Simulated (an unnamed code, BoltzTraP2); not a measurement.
**Sr2TeS (invented, alpha-NaFeO2 type): deformation potentials from strained cells**

What does a small strain do to the gap and valleys of Sr2TeS (invented, alpha-NaFeO2 type)? The cell was relaxed beforehand at this level; its volume lies 9.0 % under that of the starting entry.

Main program and level: unnamed code; DFT LDA, scalar-relativistic, plane waves, PAW.

## Step 1: The starting structure

Symmetry: R-3m, No. 166, trigonal system. The conventional cell has a = 4.377 Å, b = 4.377 Å, c = 21.659 Å, α = 90.00°, β = 90.00°, γ = 120.00°. S has 6 Sr at 3.01 Å nearest. Te has 6 Sr at 3.21 Å nearest. Nearest to Sr lie 3 S at 3.01 Å and 3 Te at 3.21 Å. Farther neighbours and most contacts between anions are not listed.

## Step 2: Tight relaxation

The runs that follow take small differences, which need a base closer to rest than an ordinary relaxation gives.

input.yaml

```yaml
crystal:
  lattice:
    - [2.1884642609, 1.2635104301, 7.2196604613]
    - [-2.1884642609, 1.2635104301, 7.2196604613]
    - [0.0, -2.5270208603, 7.2196604613]
  atoms:
    - { symbol: S, position: [1.0, 0.0, 0.0] }
    - { symbol: Te, position: [0.5, 0.5, 0.5] }
    - { symbol: Sr, position: [0.2580851826, 0.2580851826, 0.2580851826] }
    - { symbol: Sr, position: [0.7419148174, 0.7419148174, 0.7419148174] }
kpoints:
  mp_grid: { grid: [9, 9, 9] }
hamiltonian:
  xc: lda
scf:
  occupations: { method: fixed }
output:
  forces: true
  stress: true
  eigenvalues: true
relax:
  adjacent_minimum: "off"
  f_tol: 0.001
  max_steps: 60
  cell: { stress_tol: 0.01 }
```

Command:

```console
$ dft run input.yaml --threads 2 --pin off --max-ram 5120MiB --backend cpu --events-out ev --progress --plain --runs-dir out
```

Numbers of over 12 decimals in the logs are rounded to 6 here.

Output:

```text
[...]
cell:  # Å, volume = 119.8059 Å³
    - [2.188584, 1.263580, 7.220393]
    - [-2.188584, 1.263580, 7.220393]
    - [0, -2.527159, 7.220393]
  atoms:
    - { symbol: S, position: [1.0, 0.0, 5.551115123125783e-17] }
    - { symbol: Te, position: [0.5, 0.5, 0.5] }
    - { symbol: Sr, position: [0.258078, 0.258078, 0.258078] }
    - { symbol: Sr, position: [0.741922, 0.741922, 0.741922] }
[key lines of the parts left out:]
SCF converged after 6 iterations
Free energy (F): -14593.284653 eV
Fermi energy:    7.232938 eV
P = ⅓ Tr σ = -0.0004 GPa (-0.004 kbar)
```

Elapsed: 24 s, on 2 threads of Intel Xeon 6975P-C (Granite Rapids), shared host; peak memory 0.56 GiB.

Little changed from the start: no atom moved by 0.005 Å and no cell edge by 0.1 %.

This step gave:

```
free energy                         : -14593.2847 eV
pressure                            : -3.56e-4 GPa
energy per atom                     : -3648.3212 eV
volume per atom                     : 29.95 Å³
VBM k                               : 0, 0, 0
CBM k                               : 0.1111, -0.4444, -0.4444
gap on the ground-state mesh        : 1.366 eV
direct gap on the ground-state mesh : 2.035 eV
```

## Step 3: Effective masses

Central differences along 13 directions give the curvature at each extremum. Two step lengths are used, which the caption names.

input.yaml

```yaml
crystal:
  lattice:
    - [2.1885842624, 1.263579713, 7.2203934449]
    - [-2.1885842624, 1.263579713, 7.2203934449]
    - [0.0, -2.5271594261, 7.2203934448]
  atoms:
    - { symbol: S, position: [1.0, 0.0, 0.0] }
    - { symbol: Te, position: [0.5, 0.5, 0.5] }
    - { symbol: Sr, position: [0.2580784848, 0.2580784848, 0.2580784848] }
    - { symbol: Sr, position: [0.7419215152, 0.7419215152, 0.7419215152] }
kpoints:
  mp_grid: { grid: [9, 9, 9] }
hamiltonian:
  xc: lda
scf:
  occupations: { method: gaussian, width: 0.01 }
  n_extra_bands: 10
output:
  eigenvalues: true
  eigenstates:
    kpoints:
      - [0.0, -0.5, -0.5]
      - [0.002786592, -0.502786592, -0.5]
      - [0.00160884, -0.49839116, -0.503217679]
      - [0.00919329, -0.49080671, -0.49080671]
      - [0.00310804, -0.500832797, -0.502275243]
      - [0.000832797, -0.50310804, -0.497724757]
      - [0.008471056, -0.49546978, -0.493499362]
      - [-0.00453022, -0.508471056, -0.506500638]
      [... 98 more points cut here ...]
checkpoint:
  read: start.run
  write: ck
  compress: false
  write_wavefunctions: false
  write_every: 100000
```

Output:

```text
[...]
Crystal: 4 atoms, lattice volume = 119.806 Å³
Basis set: ecut = 420 eV, 2389 PW (Γ), FFT grids on a1−a3, a2−a3, a3
Bands: 31, of which v1, the nominal top of the filled ones, is band 21 counted from 1 (20 counted from 0)
Symmetry: 12 space group operations
[...]
k-points: 85 of 729
[...]
--- Band table (eV; the first three rows and the last of 85) ---
  k-point 0: bands = [... 17 lower, 5.2585, 6.7388, 7.2329, 7.2329, 9.8079, 10.4248, 10.4248, 10.4958, ... 6 higher]
  k-point 1: bands = [... 17 lower, 5.2697, 6.5157, 6.7358, 7.0990, 10.1256, 10.2673, 10.7269, 10.7959, ... 6 higher]
  k-point 2: bands = [... 17 lower, 5.2910, 5.8106, 6.2950, 6.8309, 9.9570, 10.6453, 11.2458, 11.4455, ... 6 higher]
  k-point 84: bands = [... 17 lower, 5.3664, 5.7270, 6.6333, 6.8574, 10.0750, 10.5092, 11.0624, 11.3594, ... 6 higher]
[key lines of the parts left out:]
SCF converged after 3 iterations
Free energy (F): -14593.284653 eV
Fermi energy:    7.915818 eV
```

It took 8.2 s on 2 threads; peak memory 0.56 GiB.

Numbers from this step:

| Property | Result |
| --- | --- |
| gap | 1.329 eV |
| least direct gap at the extrema | 2.010 eV |

Principal masses from central differences at 0.008 and 0.03 1/Å; none where several bands meet, where no mass tensor could be fitted or where the gap at the point is too small for a parabola. Band extrema:

| band | point | k1 | k2 | k3 | valleys in the zone | degeneracy | E - E_VBM (eV) | direct gap there (eV) | m1 (m_e) | m2 (m_e) | m3 (m_e) | DOS mass of one valley (m_e) | conductivity mass (m_e) | non-parabolicity (1/eV) |
| --- | --- | --- | --- | --- | --- | --- | --- | --- | --- | --- | --- | --- | --- | --- |
| conduction | F | 0 | -0.5 | -0.5 | 3 | 1 | 1.329 | 2.01 | 0.245 | 0.274 | 1.3 | 0.444 | 0.353 | - |
| valence | Γ | 0 | 0 | 0 | 1 | 2 | 0 | 2.575 | - | - | - | - | - | - |

The refined gap is 1.329 eV, 37 meV under the value on the ground-state mesh, which misses an extremum. Spin–orbit coupling is left out, and with these heavy atoms it can move the edges and change the masses.

## Step 4: Strained cell: uniform, +0.5 %

Uniform scaling of the cell gives the volume potentials and the stiffness against it.

The cell differs from the one that the last finished run ended in (a 7.650 → 7.688 Å, b 7.650 → 7.688 Å, c 7.650 → 7.688 Å).

input.yaml

```yaml
crystal:
  lattice:
    - [2.1995271837, 1.2698976116, 7.2564954121]
    - [-2.1995271837, 1.2698976116, 7.2564954121]
    - [0.0, -2.5397952232, 7.2564954121]
  atoms:
    - { symbol: S, position: [1.0, 0.0, 0.0] }
    - { symbol: Te, position: [0.5, 0.5, 0.5] }
    - { symbol: Sr, position: [0.2580784848, 0.2580784848, 0.2580784848] }
    - { symbol: Sr, position: [0.7419215152, 0.7419215152, 0.7419215152] }
kpoints:
  mp_grid: { grid: [6, 6, 6] }
hamiltonian:
  xc: lda
scf:
  occupations: { method: gaussian, width: 0.01 }
  n_extra_bands: 8
output:
  forces: true
  stress: true
  eigenvalues: true
  eigenstates:
    kpoints: [[0.0, 0.5, 0.5], [0.5, 0.0, 0.5], [0.5, 0.5, 0.0], [0.0, 0.0, 0.0]]
  write_potential: true
  volumetric_format: npy
relax:
  adjacent_minimum: "off"
  f_tol: 0.002
  max_steps: 30
```

Output:

```text
[...]
--- Relaxed structure (3 steps of the walk, 2 accepted, 0 SCFs on fresh bases) ---
  F+E_penalty+E_count = -14593.27932203 eV   max|allowed force component| = 2.533e-5 eV/Å
  atoms:
    - { symbol: S, position: [1.000000, 0.0, 5.551115123125783e-17] }
    - { symbol: Te, position: [0.500000, 0.500000, 0.500000] }
    - { symbol: Sr, position: [0.258009, 0.258009, 0.258009] }
    - { symbol: Sr, position: [0.741991, 0.741991, 0.741991] }
[key lines of the parts left out:]
SCF converged after 5 iterations
Free energy (F): -14593.279322 eV
Fermi energy:    7.745699 eV
P = ⅓ Tr σ = -0.6785 GPa (-6.785 kbar)
```

Elapsed: 6.2 s, on 2 threads; peak memory 0.48 GiB.

No atom moved by 0.005 Å in the relaxation.

From the run's Fermi level; bands 1 to 21 are filled. Levels at the listed points:

| k1 | k2 | k3 | band 19 (eV) | band 20 (eV) | band 21 (eV) | band 22 (eV) | band 23 (eV) | band 24 (eV) |
| --- | --- | --- | --- | --- | --- | --- | --- | --- |
| 0 | 0.5 | 0.5 | -2.362 | -1.727 | -1.357 | 0.6866 | 3.264 | 3.897 |
| 0.5 | 0 | 0.5 | -2.362 | -1.727 | -1.357 | 0.6866 | 3.264 | 3.897 |
| 0.5 | 0.5 | 0 | -2.362 | -1.727 | -1.357 | 0.6866 | 3.264 | 3.897 |
| 0 | 0 | 0 | -1.173 | -0.6866 | -0.6866 | 1.831 | 2.524 | 2.524 |

The pressure is -0.68 GPa.

## Step 5: Strained cell: uniform, -0.5 %

The opposite sign, so that central differences cancel the even orders.

The cell differs from the one that the last finished run ended in (a 7.688 → 7.612 Å, b 7.688 → 7.612 Å, c 7.688 → 7.612 Å).

Changes to input.yaml since step 4:

```diff
@@ -2,5 +2,5 @@
   lattice:
-    - [2.1995271837, 1.2698976116, 7.2564954121]
-    - [-2.1995271837, 1.2698976116, 7.2564954121]
-    - [0.0, -2.5397952232, 7.2564954121]
+    - [2.1776413411, 1.2572618145, 7.1842914776]
+    - [-2.1776413411, 1.2572618145, 7.1842914776]
+    - [0.0, -2.514523629, 7.1842914776]
   atoms:
```

Output:

```text
[...]
Crystal: 4 atoms, lattice volume = 118.018 Å³
Basis set: ecut = 420 eV, 2329 PW (Γ), FFT grids on a1−a2, a2, −a2+a3
Bands: 29, of which v1, the nominal top of the filled ones, is band 21 counted from 1 (20 counted from 0)
Symmetry: 12 space group operations
[...]
k-points: 32 of 216
[...]
--- Relaxed structure (3 steps of the walk, 2 accepted, 0 SCFs on fresh bases) ---
  F+E_penalty+E_count = -14593.27899871 eV   max|allowed force component| = 1.597e-5 eV/Å
  atoms:
    - { symbol: S, position: [1.000000, 0.0, 0.0] }
    - { symbol: Te, position: [0.5, 0.5, 0.5] }
    - { symbol: Sr, position: [0.258130, 0.258130, 0.258130] }
    - { symbol: Sr, position: [0.741870, 0.741870, 0.741870] }
[key lines of the parts left out:]
SCF converged after 5 iterations
Free energy (F): -14593.278999 eV
Fermi energy:    8.052820 eV
P = ⅓ Tr σ = 0.7454 GPa (7.454 kbar)
```

Wall time 6 s (2 threads); peak memory 0.48 GiB; 11 s of CPU time.

No atom moved by 0.005 Å in the relaxation.

From the run's Fermi level; bands 1 to 21 are filled. Levels at the listed points:

| k1 | k2 | k3 | band 19 (eV) | band 20 (eV) | band 21 (eV) | band 22 (eV) | band 23 (eV) | band 24 (eV) |
| --- | --- | --- | --- | --- | --- | --- | --- | --- |
| 0 | 0.5 | 0.5 | -2.395 | -1.707 | -1.333 | 0.641 | 3.353 | 4.059 |
| 0.5 | 0 | 0.5 | -2.395 | -1.707 | -1.333 | 0.641 | 3.353 | 4.059 |
| 0.5 | 0.5 | 0 | -2.395 | -1.707 | -1.333 | 0.641 | 3.353 | 4.059 |
| 0 | 0 | 0 | -1.142 | -0.641 | -0.641 | 1.991 | 2.53 | 2.53 |

The pressure is 0.75 GPa.

## Step 6: Strained cell: along x, +0.5 %

A stretch along x gives the potentials and stresses for that axis.

The cell differs from the one that the last finished run ended in (a 7.612 → 7.653 Å, b 7.612 → 7.653 Å, c 7.612 → 7.650 Å).

Changes to input.yaml since step 5:

```diff
@@ -2,5 +2,5 @@
   lattice:
-    - [2.1776413411, 1.2572618145, 7.1842914776]
-    - [-2.1776413411, 1.2572618145, 7.1842914776]
-    - [0.0, -2.514523629, 7.1842914776]
+    - [2.1995271837, 1.263579713, 7.2203934449]
+    - [-2.1995271837, 1.263579713, 7.2203934449]
+    - [0.0, -2.5271594261, 7.2203934448]
   atoms:
```

Output:

```text
[...]
Crystal: 4 atoms, lattice volume = 120.405 Å³
Basis set: ecut = 420 eV, 2393 PW (Γ), FFT grids on a1−a2, a2, −a2+a3
Bands: 29, of which v1, the nominal top of the filled ones, is band 21 counted from 1 (20 counted from 0)
Symmetry: 4 space group operations
[...]
k-points: 68 of 216
[...]
--- Relaxed structure (3 steps of the walk, 3 accepted, 0 SCFs on fresh bases) ---
  F+E_penalty+E_count = -14593.28243125 eV   max|allowed force component| = 4.684e-5 eV/Å
  atoms:
    - { symbol: S, position: [1.000000, -5.551115123125783e-17, 5.551115123125783e-17] }
    - { symbol: Te, position: [0.5, 0.5, 0.5] }
    - { symbol: Sr, position: [0.257819, 0.257819, 0.258537] }
    - { symbol: Sr, position: [0.742181, 0.742181, 0.741463] }
[key lines of the parts left out:]
SCF converged after 4 iterations
Free energy (F): -14593.282431 eV
Fermi energy:    7.848243 eV
P = ⅓ Tr σ = -0.2246 GPa (-2.246 kbar)
```

Run time: 12 s. Hardware: 2 threads; peak memory 0.55 GiB; 23 s of CPU time.

Hardly anything moved in the relaxation; the energy changed by under 0.2 meV an atom.

From the run's Fermi level; bands 1 to 21 are filled. Levels at the listed points:

| k1 | k2 | k3 | band 19 (eV) | band 20 (eV) | band 21 (eV) | band 22 (eV) | band 23 (eV) | band 24 (eV) |
| --- | --- | --- | --- | --- | --- | --- | --- | --- |
| 0 | 0.5 | 0.5 | -2.363 | -1.72 | -1.347 | 0.6712 | 3.298 | 3.95 |
| 0.5 | 0 | 0.5 | -2.363 | -1.72 | -1.347 | 0.6712 | 3.298 | 3.95 |
| 0.5 | 0.5 | 0 | -2.372 | -1.714 | -1.377 | 0.6688 | 3.289 | 3.944 |
| 0 | 0 | 0 | -1.157 | -0.6918 | -0.6688 | 1.886 | 2.497 | 2.538 |

## Step 7: Strained cell: along x, -0.5 %

The opposite sign, so that central differences cancel the even orders.

The cell differs from the one that the last finished run ended in (γ 33.4 → 33.1°; other edges change by under 0.2 %).

Changes to input.yaml since step 6:

```diff
@@ -2,4 +2,4 @@
   lattice:
-    - [2.1995271837, 1.263579713, 7.2203934449]
-    - [-2.1995271837, 1.263579713, 7.2203934449]
+    - [2.1776413411, 1.263579713, 7.2203934449]
+    - [-2.1776413411, 1.263579713, 7.2203934449]
     - [0.0, -2.5271594261, 7.2203934448]
```

Output:

```text
[...]
Crystal: 4 atoms, lattice volume = 119.207 Å³
Basis set: ecut = 420 eV, 2349 PW (Γ), FFT grids on a1−a2, a2, −a2+a3
Bands: 29, of which v1, the nominal top of the filled ones, is band 21 counted from 1 (20 counted from 0)
Symmetry: 4 space group operations
[...]
k-points: 68 of 216
[...]
--- Relaxed structure (2 steps of the walk, 2 accepted, 0 SCFs on fresh bases) ---
  F+E_penalty+E_count = -14593.28230566 eV   max|allowed force component| = 6.041e-4 eV/Å
  atoms:
    - { symbol: S, position: [1.000000, -5.551115123125783e-17, 5.551115123125783e-17] }
    - { symbol: Te, position: [0.500000, 0.500000, 0.5] }
    - { symbol: Sr, position: [0.258321, 0.258321, 0.257606] }
    - { symbol: Sr, position: [0.741679, 0.741679, 0.742394] }
[key lines of the parts left out:]
SCF converged after 4 iterations
Free energy (F): -14593.282306 eV
Fermi energy:    7.958569 eV
P = ⅓ Tr σ = 0.2494 GPa (2.494 kbar)
```

The job ended after 7.8 s (2 threads; peak memory 0.54 GiB).

Hardly anything moved in the relaxation; the energy changed by under 0.2 meV an atom.

From the run's Fermi level; bands 1 to 21 are filled. Levels at the listed points:

| k1 | k2 | k3 | band 19 (eV) | band 20 (eV) | band 21 (eV) | band 22 (eV) | band 23 (eV) | band 24 (eV) |
| --- | --- | --- | --- | --- | --- | --- | --- | --- |
| 0 | 0.5 | 0.5 | -2.404 | -1.726 | -1.353 | 0.6463 | 3.308 | 3.993 |
| 0.5 | 0 | 0.5 | -2.404 | -1.726 | -1.353 | 0.6463 | 3.308 | 3.993 |
| 0.5 | 0.5 | 0 | -2.395 | -1.731 | -1.322 | 0.6485 | 3.316 | 4.001 |
| 0 | 0 | 0 | -1.17 | -0.67 | -0.6463 | 1.922 | 2.506 | 2.547 |

## Step 8: Strained cell: along z, +0.5 %

A stretch along z gives the potentials and stresses for that axis.

The cell differs from the one that the last finished run ended in (a 7.647 → 7.684 Å, b 7.647 → 7.684 Å, c 7.650 → 7.684 Å).

Changes to input.yaml since step 7:

```diff
@@ -2,5 +2,5 @@
   lattice:
-    - [2.1776413411, 1.263579713, 7.2203934449]
-    - [-2.1776413411, 1.263579713, 7.2203934449]
-    - [0.0, -2.5271594261, 7.2203934448]
+    - [2.1885842624, 1.263579713, 7.2564954121]
+    - [-2.1885842624, 1.263579713, 7.2564954121]
+    - [0.0, -2.5271594261, 7.2564954121]
   atoms:
```

Output:

```text
[...]
Crystal: 4 atoms, lattice volume = 120.405 Å³
Basis set: ecut = 420 eV, 2389 PW (Γ), FFT grids on a1−a2, a2, −a2+a3
Bands: 29, of which v1, the nominal top of the filled ones, is band 21 counted from 1 (20 counted from 0)
Symmetry: 12 space group operations
[...]
k-points: 32 of 216
[...]
--- Relaxed structure (3 steps of the walk, 2 accepted, 0 SCFs on fresh bases) ---
  F+E_penalty+E_count = -14593.28243709 eV   max|allowed force component| = 1.692e-5 eV/Å
  atoms:
    - { symbol: S, position: [1.0, 5.551115123125783e-17, 0.0] }
    - { symbol: Te, position: [0.500000, 0.500000, 0.500000] }
    - { symbol: Sr, position: [0.258032, 0.258032, 0.258032] }
    - { symbol: Sr, position: [0.741968, 0.741968, 0.741968] }
[key lines of the parts left out:]
SCF converged after 5 iterations
Free energy (F): -14593.282437 eV
Fermi energy:    7.854195 eV
P = ⅓ Tr σ = -0.2261 GPa (-2.261 kbar)
```

Run time: 6.4 s. Hardware: 2 threads; peak memory 0.47 GiB.

(Continued in part 2 of 2.)

[Launcher and loader lines and one remark on files are left out of these logs.]

[Logs are printed without paths, hosts, clocks, repeated set-up lines and the standing remarks that a program may print on its own settings, such as how far it seeks lower states.]

[Hosts, paths, dates, database ids (printed as entryN), source tags and the programs' standing remarks are cut or masked in the printed files.]
